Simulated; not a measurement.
**Honeycomb PAs monolayer in a perpendicular field**

Aim: how the honeycomb PAs monolayer screens a field along its normal, and what the field does to its bands. A positive field points along +c.

Main program and level: unnamed code; plane-wave DFT, PBE-D3(BJ), built-in PAW, in the first sound run; inputs show where later runs differ.

## Step 1: Starting point

The cell holds 2 atoms: 1 As and 1 P. Its edges and angles: a = 3.440 Å, b = 3.440 Å, c = 33.620 Å, α = 90.0°, β = 90.0°, γ = 120.0°. Vacuum lies along c.

## Step 2: Relaxing the slab

The starting cell is a guess, so the in-plane lattice and the atoms are relaxed first, with the slab cut off from its images along the normal.

The input, input.yaml:

```yaml
crystal:
  lattice:
    - [3.44, 0.0, 0.0]
    - [-1.72, 2.979127389, 0.0]
    - [0.0, 0.0, 33.6200000006]
  atoms:
    - { symbol: As, position: [0.6666666667, 0.3333333333, 0.4803688281] }
    - { symbol: P, position: [0.3333333333, 0.6666666667, 0.5196311719] }
  periodic: [true, true, false]
kpoints:
  mp_grid: { grid: [12, 12, 1] }
hamiltonian:
  xc: pbe
  dispersion: d3bj
scf:
  occupations: { method: fermi_dirac, width: 0.05 }
  convergence: { dr2_threshold: 1.0e-09 }
relax:
  f_tol: 0.004
  max_steps: 90
  cell: {}
output:
  write_potential: true
  write_density: true
  volumetric_format: npy
```

Started as:

```sh
dft run input.yaml --threads 2 --pin off --max-ram 3072MiB --backend cpu --events-out ev --progress --plain --runs-dir out
```

Numbers of over 12 decimals in the logs are rounded to 6 here.

What it wrote:

```text
Warning: relax.cell: scf.convergence.dr2_threshold = 1e-9 eV is looser than the 1.56076365083e-10 eV advised for a relaxation that steers and ends on the stress (1e-10 eV for each atom of the cell: 2, times the square of relax.cell.stress_2d_tol = 0.05 N/m over 11.3 Å (the atoms' height at the walk's start and 5 Å past either face), 4.417e-2 GPa, over a crystal's default 0.05). What an SCF threshold leaves in a stress goes as its square root, and in the free energy as the threshold itself, and one threshold admits the most on a small cell: [figures from the program's tests cut] Set scf.convergence.dr2_threshold to 1.56076365083e-10 eV or tighter. [rest of the remark cut]
Engine: dft, aarch64-unknown-linux-gnu
Pseudopotentials: kind: paw
Pseudopotential: As, paw, valence charge 15, recommended cutoff 420 eV (normal), As.paw
Pseudopotential: P, paw, valence charge 5, recommended cutoff 420 eV (normal), P.paw
Functional definition: PBE
  parameter kappa = 0.804
  parameter beta = 0.066725
  exchange = pbe_x(kappa = kappa, mu = beta*pi^2/3)
  correlation = pbe_c(beta = beta)
Crystal: 2 atoms, lattice volume = 344.544 Å³
Basis set: ecut = 420 eV, 6689 PW (Γ), exchange–correlation on 48×48×450 points (8 copies of the dense FFT grid, shifted against one another)
Bands: 14, of which v1, the nominal top of the filled ones, is band 10 counted from 1 (9 counted from 0)
Symmetry: 6 space group operations
Space group: P3m1 (ITA 156), of the structure as read, at distance tolerance 7.0e-5 Å
k-points: 19 of 144 (time reversal used)
Non-local potential: As, projectors of the file, l = 0: 2, l = 1: 2, l = 2: 3, l = 3: 1
Non-local potential: P, projectors of the file, l = 0: 2, l = 1: 2, l = 2: 2
PAW form: soft (Blöchl's): semilocal exchange-correlation on the pseudo side does not see the compensation charge
PAW one-centre angular grid: As, 590 points (default); XC on 64 Gauss nodes
PAW one-centre angular grid: P, 110 points (default); XC on 64 Gauss nodes
Initial density: superposition of atomic densities (neutral atoms: chi_scale 0, normalization atom), corrected by the library's trained network
Initial wavefunctions: pseudopotential atomic-orbital guess
Functional: x = pbe(κ = 0.804, μ = 0.219515), c = pbe(β = 0.066725)
SCF iter   1: F=—  HF=-5612.129961 eV  |F-HF|=—  |Δ(HF+E_count)|=         —  Δρ=1.07e-3  dr2=3.37e-2  ethr=1.77e-3  ⟨swp⟩=11.4  Hψ=2447  notcnv=0
preconditioner: auto → Resta (q_TF=auto, 1.698 Å⁻¹)  ε∞=1.4  [insulator: Δε(μ)=1.827 eV  Ē_g=9.723 eV  σ=0.050 eV  W_gap=1.00  n_scr=18 (ndim 8)  ℏωp=6.3 eV  f_vac=0.829  D(μ)=0.00/eV (n_scr^D=0)  ε∞_Penn≈1.4  vacuum switching on, ρ_ref=6.9e-3 e/Å³]
SCF iter   2: F=—  HF=-5612.142279 eV  |F-HF|=—  |Δ(HF+E_count)|=   1.23e-2  Δρ=1.94e-3  dr2=1.11e-1  ethr=1.68e-4  ⟨swp⟩=4.5  Hψ=709  notcnv=0
SCF iter   3: F=—  HF=-5612.128873 eV  |F-HF|=—  |Δ(HF+E_count)|=   1.34e-2  Δρ=3.32e-4  dr2=6.86e-4  ethr=1.68e-4  ⟨swp⟩=3.6  Hψ=450  notcnv=0
SCF iter   4: F=—  HF=-5612.129440 eV  |F-HF|=—  |Δ(HF+E_count)|=   5.68e-4  Δρ=1.07e-4  dr2=1.04e-4  ethr=3.43e-6  ⟨swp⟩=3.7  Hψ=645  notcnv=0
SCF iter   5: F=—  HF=-5612.129455 eV  |F-HF|=—  |Δ(HF+E_count)|=   1.45e-5  Δρ=4.37e-5  dr2=5.31e-6  ethr=5.22e-7  ⟨swp⟩=2.9  Hψ=516  notcnv=0
SCF iter   6: F=—  HF=-5612.129465 eV  |F-HF|=—  |Δ(HF+E_count)|=   1.02e-5  Δρ=9.84e-6  dr2=1.83e-6  ethr=2.66e-8  ⟨swp⟩=2.9  Hψ=449  notcnv=0
SCF iter   7: F=—  HF=-5612.129438 eV  |F-HF|=—  |Δ(HF+E_count)|=   2.67e-5  Δρ=1.11e-6  dr2=1.49e-8  ethr=9.17e-9  ⟨swp⟩=1.9  Hψ=356  notcnv=0
SCF iter   8: F=-5612.129438 eV  HF=-5612.129438 eV  |F-HF|=1.67e-9  |Δ(HF+E_count)|=   1.13e-8  Δρ=3.53e-7  dr2=3.60e-10  ethr=5.00e-12  ⟨swp⟩=9.8  Hψ=2079  notcnv=0
SCF 1 converged in 8 iterations: F = -5612.129438 eV  dr2 = 3.60e-10
  Residual-converged pass: ⟨swp⟩=1.1  Hψ=348  notcnv=0  max |occ|·‖R‖ = 7.0e-9 eV (tolerance 1.0e-8 eV)  dr2=3.60e-10  dr2_onsite=8.11e-11  max |Δocc| = 6.8e-21
  greatest PAW one-centre occupation: 0.999 electrons in one spin orbital (limit 2), on the As atom at site 0 (counted from 0), in its partial waves of l = 2
relax step   1: F+E_penalty+E_count = -5612.12943823 eV  Δ(F+E_penalty+E_count) = +0.000e0 eV  max|allowed force component| = 2.271e-3 eV/Å  Δτ_max = 0.0000 Å  P = -0.362 N/m  Ω = 344.544 Å³  fix = [c, alpha, beta]  reactions: c -0.000 N/m  (8 SCF iters, accepted)
Crystal: 2 atoms, lattice volume = 342.015 Å³
Basis set: ecut = 420 eV, 6665 PW (Γ), exchange–correlation on 48×48×450 points (8 copies of the dense FFT grid, shifted against one another)
Initial density: handed on by an earlier stage of this run
Initial wavefunctions: those handed on with the density
iter 1 solved again at ethr=1.44e-6 eV; its pass at ethr=3.10e-3 eV (dr2=2.89e-4 eV) is discarded
SCF iter   1: F=—  HF=-5612.130498 eV  |F-HF|=—  |Δ(HF+E_count)|=         —  Δρ=1.93e-4  dr2=2.84e-4  ethr=1.44e-6  ⟨swp⟩=3.3  Hψ=2129  notcnv=0
preconditioner: auto → Resta (q_TF=auto, 1.700 Å⁻¹)  ε∞=1.4  [insulator: Δε(μ)=1.762 eV  Ē_g=9.719 eV  σ=0.050 eV  W_gap=1.00  n_scr=18 (ndim 8)  ℏωp=6.3 eV  f_vac=0.825  D(μ)=0.00/eV (n_scr^D=0)  ε∞_Penn≈1.4  vacuum switching on, ρ_ref=6.9e-3 e/Å³]
SCF iter   2: F=—  HF=-5612.130395 eV  |F-HF|=—  |Δ(HF+E_count)|=   1.03e-4  Δρ=7.10e-5  dr2=2.23e-5  ethr=1.42e-6  ⟨swp⟩=2.4  Hψ=375  notcnv=0
SCF iter   3: F=—  HF=-5612.130402 eV  |F-HF|=—  |Δ(HF+E_count)|=   7.21e-6  Δρ=5.28e-5  dr2=6.78e-5  ethr=1.11e-7  ⟨swp⟩=3.1  Hψ=433  notcnv=0
SCF iter   4: F=—  HF=-5612.130395 eV  |F-HF|=—  |Δ(HF+E_count)|=   7.40e-6  Δρ=2.21e-5  dr2=2.68e-6  ethr=1.11e-7  ⟨swp⟩=1.9  Hψ=314  notcnv=0
SCF iter   5: F=—  HF=-5612.130391 eV  |F-HF|=—  |Δ(HF+E_count)|=   3.55e-6  Δρ=3.14e-6  dr2=2.92e-8  ethr=1.34e-8  ⟨swp⟩=2.2  Hψ=355  notcnv=0
SCF iter   6: F=—  HF=-5612.130365 eV  |F-HF|=—  |Δ(HF+E_count)|=   2.57e-5  Δρ=5.23e-7  dr2=7.46e-10  ethr=5.00e-12  ⟨swp⟩=10.3  Hψ=2192  notcnv=0
SCF iter   7: F=-5612.130365 eV  HF=-5612.130365 eV  |F-HF|=1.73e-11  |Δ(HF+E_count)|=  6.83e-10  Δρ=1.66e-7  dr2=7.93e-11  ethr=3.73e-12  ⟨swp⟩=7.1  Hψ=1594  notcnv=0
SCF 2 converged in 7 iterations: F = -5612.130365 eV  dr2 = 7.93e-11
relax step   2: F+E_penalty+E_count = -5612.13036533 eV  Δ(F+E_penalty+E_count) = -9.271e-4 eV  max|allowed force component| = 7.382e-2 eV/Å  Δτ_max = 0.0042 Å  P = -0.142 N/m  Ω = 342.015 Å³  energy of the carried Pulay correction = +4.010e-5 eV  fix = [c, alpha, beta]  reactions: c -0.000 N/m  (7 SCF iters, accepted)
Crystal: 2 atoms, lattice volume = 339.198 Å³
Basis set: ecut = 420 eV, 6629 PW (Γ), exchange–correlation on 48×48×450 points (8 copies of the dense FFT grid, shifted against one another)
iter 1 solved again at ethr=1.91e-6 eV; its pass at ethr=3.10e-3 eV (dr2=3.83e-4 eV) is discarded
SCF iter   1: F=—  HF=-5612.129133 eV  |F-HF|=—  |Δ(HF+E_count)|=         —  Δρ=3.16e-4  dr2=3.51e-4  ethr=1.91e-6  ⟨swp⟩=3.7  Hψ=2174  notcnv=0
preconditioner: auto → Resta (q_TF=auto, 1.702 Å⁻¹)  ε∞=1.4  [insulator: Δε(μ)=1.799 eV  Ē_g=9.798 eV  σ=0.050 eV  W_gap=1.00  n_scr=18 (ndim 8)  ℏωp=6.4 eV  f_vac=0.826  D(μ)=0.00/eV (n_scr^D=0)  ε∞_Penn≈1.4  vacuum switching on, ρ_ref=7.0e-3 e/Å³]
SCF iter   2: F=—  HF=-5612.129048 eV  |F-HF|=—  |Δ(HF+E_count)|=   8.51e-5  Δρ=1.41e-4  dr2=5.76e-5  ethr=1.76e-6  ⟨swp⟩=2.8  Hψ=392  notcnv=0
SCF iter   3: F=—  HF=-5612.129051 eV  |F-HF|=—  |Δ(HF+E_count)|=   2.88e-6  Δρ=4.17e-5  dr2=4.09e-5  ethr=2.88e-7  ⟨swp⟩=2.5  Hψ=430  notcnv=0
SCF iter   4: F=—  HF=-5612.129048 eV  |F-HF|=—  |Δ(HF+E_count)|=   2.88e-6  Δρ=2.84e-5  dr2=1.40e-5  ethr=2.04e-7  ⟨swp⟩=1.8  Hψ=308  notcnv=0
SCF iter   5: F=—  HF=-5612.129045 eV  |F-HF|=—  |Δ(HF+E_count)|=   2.61e-6  Δρ=1.10e-5  dr2=1.87e-6  ethr=6.98e-8  ⟨swp⟩=1.7  Hψ=313  notcnv=0
SCF iter   6: F=—  HF=-5612.129018 eV  |F-HF|=—  |Δ(HF+E_count)|=   2.69e-5  Δρ=2.06e-6  dr2=3.89e-8  ethr=9.33e-9  ⟨swp⟩=1.9  Hψ=326  notcnv=0
SCF iter   7: F=-5612.129018 eV  HF=-5612.129018 eV  |F-HF|=3.49e-10  |Δ(HF+E_count)|=   9.19e-9  Δρ=5.07e-7  dr2=6.64e-10  ethr=5.00e-12  ⟨swp⟩=10.3  Hψ=2108  notcnv=0
SCF 3 converged in 7 iterations: F = -5612.129018 eV  dr2 = 6.64e-10
  Residual-converged pass: ⟨swp⟩=1.1  Hψ=345  notcnv=0  max |occ|·‖R‖ = 6.9e-9 eV (tolerance 1.0e-8 eV)  dr2=6.64e-10  dr2_onsite=4.83e-11  max |Δocc| = 1.5e-21
relax step   3: F+E_penalty+E_count = -5612.12901820 eV  Δ(F+E_penalty+E_count) = +1.347e-3 eV  max|allowed force component| = 1.923e-1 eV/Å  Δτ_max = 0.0073 Å  P = +0.353 N/m  Ω = 339.198 Å³  energy of the carried Pulay correction = +8.510e-5 eV  fix = [c, alpha, beta]  (7 SCF iters, rejected (line search))
[...]
relax step   4: F+E_penalty+E_count = -5612.13064072 eV  Δ(F+E_penalty+E_count) = -2.754e-4 eV  max|allowed force component| = 1.147e-3 eV/Å  Δτ_max = 0.0020 Å  P = -0.003 N/m  Ω = 341.188 Å³  energy of the carried Pulay correction = +5.328e-5 eV  fix = [c, alpha, beta]  reactions: c -0.000 N/m  (7 SCF iters, accepted)
Initial wavefunctions: pseudopotential atomic-orbital guess (no wavefunctions were taken with the density)
iter 1 solved again at ethr=3.46e-6 eV; its pass at ethr=3.10e-3 eV (dr2=6.91e-4 eV) is discarded
SCF iter   1: F=—  HF=-5612.130619 eV  |F-HF|=—  |Δ(HF+E_count)|=         —  Δρ=3.26e-6  dr2=1.46e-8  ethr=3.46e-6  ⟨swp⟩=4.4  Hψ=3317  notcnv=0
eigensolver tolerance schedule: the retry pair's looser diagonalisation over-reported the residual by 47303.76 of it (diagonalisation noise at an unbounded share of the residual, at the tolerance the schedule requests for it); recorded, not acted on — ethr = c·dr2/N_el stays at c = 1.0e-1
preconditioner: auto → Resta (q_TF=auto, 1.700 Å⁻¹)  ε∞=1.4  [insulator: Δε(μ)=1.768 eV  Ē_g=9.738 eV  σ=0.050 eV  W_gap=1.00  n_scr=18 (ndim 8)  ℏωp=6.4 eV  f_vac=0.826  D(μ)=0.00/eV (n_scr^D=0)  ε∞_Penn≈1.4  vacuum switching on, ρ_ref=6.9e-3 e/Å³]
SCF iter   2: F=—  HF=-5612.130594 eV  |F-HF|=—  |Δ(HF+E_count)|=   2.54e-5  Δρ=1.24e-6  dr2=7.63e-9  ethr=7.31e-11  ⟨swp⟩=6.1  Hψ=979  notcnv=0
SCF iter   3: F=—  HF=-5612.130594 eV  |F-HF|=—  |Δ(HF+E_count)|=   4.28e-9  Δρ=8.34e-7  dr2=7.26e-9  ethr=3.82e-11  ⟨swp⟩=2.1  Hψ=461  notcnv=0
SCF iter   4: F=—  HF=-5612.130594 eV  |F-HF|=—  |Δ(HF+E_count)|=   2.60e-9  Δρ=8.81e-7  dr2=2.02e-8  ethr=3.63e-11  ⟨swp⟩=2.6  Hψ=471  notcnv=0  recentre
SCF iter   5: F=-5612.130594 eV  HF=-5612.130594 eV  |F-HF|=3.48e-10  |Δ(HF+E_count)|=   2.61e-9  Δρ=3.51e-7  dr2=7.52e-10  ethr=5.00e-12  ⟨swp⟩=13.3  Hψ=2500  notcnv=0
SCF 5 converged in 5 iterations: F = -5612.130594 eV  dr2 = 7.52e-10
relax step   5: F+E_penalty+E_count = -5612.13059402 eV  Δ(F+E_penalty+E_count) = +4.669e-5 eV  max|allowed force component| = 1.122e-3 eV/Å  Δτ_max = 0.0000 Å  P = -0.004 N/m  Ω = 341.188 Å³  fix = [c, alpha, beta]  reactions: c -0.000 N/m  stress off target by 3.87e-3 N/m on what of the cell is left free  SCF on the basis re-selected at this cell (its energy is not comparable with the rows above)  (5 SCF iters)
basis re-selected at this cell: Δ(F+E_penalty+E_count) = +4.669e-5 eV, ΔP = -0.001 N/m vs the last step (what re-selecting the basis moved, of the pressure what is left beyond the Pulay correction that the steps carried, after the strain that the cell walked since its last selection, with what the two solves' SCF thresholds leave and, on support functions, any second-order correction that the steps lacked; it is no m [...]
SCF converged after 5 iterations
Free energy (F): -5612.130594 eV
Harris-Foulkes:  -5612.130594 eV  (|F-HF|=3.48e-10)
Internal energy: -5612.130594 eV  (E = F + TS)
E sigma→0 (E₀):  -5612.130594 eV
Fermi energy:    -4.845968 eV
--- Per-component energies (eV) ---
  E_band       = -516.866716
  E_kinetic    = 171.152425
  E_local      = -28736.899288  (includes V_loc(G=0)·N_el)
  E_nonlocal   = -636.382884
  E_hartree    = 14299.361746
  E_xc         = -139.653736
  E_vxc        = -138.492350  (∫ρ·V_xc dr)
  E_paw        = -2404.194938  (= ΣΔE_a)
  E_vpaw       = 225.032283  (= ΣTr[D̂ρ^β])
  E_aug_tail   = 0.000011  (compensation charges beyond the density's cutoff)
  E_ewald      = 11834.908739
  E_disp       = -0.422670  (pairwise vdW)
  E_smearing   = -0.000000  (= −TS)
  E_closure    = 0.000000  (closes the sum)
  Σ components = -5612.130594   (vs F -5612.130594, Δ=0.00e0)
--- Forces (eV/Å), atoms counted from 1 ---
  atom   1  As     0.00000000     0.00000000     0.00112053
  atom   2  P      0.00000000    -0.00000000    -0.00112351
  max |Σ_I F_I| component: 2.98e-6 eV/Å
--- 2D stress c σ (N/m, compression-positive) ---
       -0.003866      -0.000000      -0.000000
       -0.000000      -0.003866      -0.000000
       -0.000000      -0.000000      -0.000000
  P = ½ c Tr σ = -0.0039 N/m
--- Band table (eV; the first three rows and the last of 19) ---
  k-point 0: bands = [... 6 lower, -12.4920, -6.2724, -5.7028, -5.7028, -2.8483, -1.9271, -1.9271, -0.7516]
  k-point 1: bands = [... 6 lower, -12.4459, -6.6019, -6.2152, -5.9327, -2.5017, -1.7801, -1.6717, -0.5968]
  k-point 2: bands = [... 6 lower, -12.3588, -8.0853, -6.4363, -6.0775, -3.0901, -1.1716, -0.9047, -0.1720]
  k-point 18: bands = [... 6 lower, -15.1905, -10.5663, -7.6656, -7.5983, -3.6713, -0.7539, -0.6194, 2.5878]
  the weakly bound empty levels are not read free of the cell's end (no_gap_told)
--- Relaxed structure (4 steps of the walk, 3 accepted, 1 SCFs on fresh bases) ---
  F+E_penalty+E_count = -5612.13059402 eV   max|allowed force component| = 1.122e-3 eV/Å   (the final SCF, on the basis selected at the relaxed cell)
  cell:  # Å, volume = 341.1876 Å³
    - [3.423201, 0.0, 0]
    - [-1.711601, 2.964579, 0]
    - [0, 0, 33.6200000006]
  atoms:
    - { symbol: As, position: [0.666667, 0.333333, 0.480304] }
    - { symbol: P, position: [0.333333, 0.666667, 0.519696] }
```

Elapsed: 21 s, on 2 threads of Arm Neoverse V1, shared host; peak memory 0.51 GiB; 42 s of CPU time.

The steps of the relaxation:

```
step  energy less that of the first step (eV)  largest force component (eV/Å)  volume (Å³)
   1                                   0.0000                          0.0023       344.54
   2                                  -0.0009                          0.0738       342.01
   3                                   0.0004                          0.1923       339.20
   4                                  -0.0012                          0.0011       341.19
  5*                                  -0.0012                          0.0011       341.19
```

Relaxation steps marked * repeat the geometry before them on a plane-wave basis chosen anew for their cell, so energy and pressure can jump there. Relaxation step 3 was tried and not accepted.

Forces are held to the 6 operations that the run works with; a distortion that breaks them can't arise in this run.

| cell as run | before | after | change |
| --- | --- | --- | --- |
| a (Å) | 3.440 | 3.423 | -0.5 % |
| b (Å) | 3.440 | 3.423 | -0.5 % |

Final coordinates:

```xyz
2
Lattice="3.4232 0.0000 0.0000 -1.7116 2.9646 0.0000 0.0000 0.0000 33.6200" Properties=species:S:1:pos:R:3
As    1.7116    0.9882   16.1478
P     0.0000    1.9764   17.4722
```

The lattice constant a goes from 3.440 to 3.423 Å.

(Continued in part 2 of 3.)

[Logs are printed without paths, hosts, clocks, repeated set-up lines and the standing remarks that a program may print on its own settings, such as how far it seeks lower states.]

[Hosts, paths, dates, database ids (printed as entryN), source tags and the programs' standing remarks are cut or masked in the printed files.]

[Maps of the electrostatic potential energy from the program leave out the sawtooth potential of an applied field or a dipole correction, so their vacuum need not be flat; planar profiles and work functions include it.]
